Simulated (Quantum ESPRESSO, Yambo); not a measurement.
HfS2 (1T monolayer), treated twice.

The cell holds 3 atoms: 1 Hf and 2 S. Its edges and angles: a = 3.654 Å, b = 3.654 Å, c = 16.000 Å, α = 90.0°, β = 90.0°, γ = 120.0°. It derives from  ([{'formula': 'HfS2', 'spacegroup': 164, 'source': 'prototype of the bulk crystal'}]). Vacuum lies along c.

```xyz
3
Lattice="3.6538 0.0000 0.0000 -1.8269 3.1643 0.0000 0.0000 0.0000 16.0000" Properties=species:S:1:pos:R:3
Hf    0.0000    0.0000    8.0000
S     0.0000    2.1095    9.4429
S     1.8269    1.0548    6.5571
```

The structure was relaxed with PBE. The runs that relaxed it are not among those shown. Spin-orbit coupling is left out unless a run names it.

The first (Yambo, G0W0 on PBE, norm-conserving files, 6×6×1 mesh, 81 bands, screening to 95.2 eV, Godby-Needs plasmon pole) moved the gap on the mesh from 1.35 eV to 3.01 eV.

Question: What gap does the second give (Yambo, evGW on PBE, norm-conserving files, 6×6×1 mesh, 81 bands, screening to 95.2 eV, Godby-Needs plasmon pole, carried to self-consistency)?

3.92 eV, that is +0.91 eV from the first. Updating W too weakens the screening and widens the gap further.

The many-body steps are scalar-relativistic: spin-orbit coupling is not in them.

Measured cost of this study's runs, whether or not they are used above (PBE, HfS2, 3 atoms, cutoff 50 Ry), on shared hosts:

| program | run | k-mesh | bands | screening cutoff | frequencies | hardware | runs | wall time |
| --- | --- | --- | --- | --- | --- | --- | --- | --- |
| Quantum ESPRESSO's pw.x | SCF | 9×9×1 | – | – | – | 8 MPI ranks of Arm Neoverse V1 | 1 | 6.7 s |
| Quantum ESPRESSO's pw.x | states at fixed density | 6×6×1 | 81 | – | – | 8 MPI ranks of Arm Neoverse V1 | 1 | 6.7 s |

Each time is that of one step. Some steps read the files of earlier runs, which need not all be listed here.

[Paths, hosts, dates, memory and timing lines, banners, echoed tables and standing remarks are left out of the program output.]

[Logs are printed without paths, hosts, clocks, repeated set-up lines and the standing remarks that a program may print on its own settings, such as how far it seeks lower states.]

[Runs of the session that timed out or met a known fault of the program may be left out.]

[Hosts, paths, dates, database ids (printed as entryN), source tags and the programs' standing remarks are cut or masked in the printed files.]

[This study's Quantum ESPRESSO runs used version 7.5.]
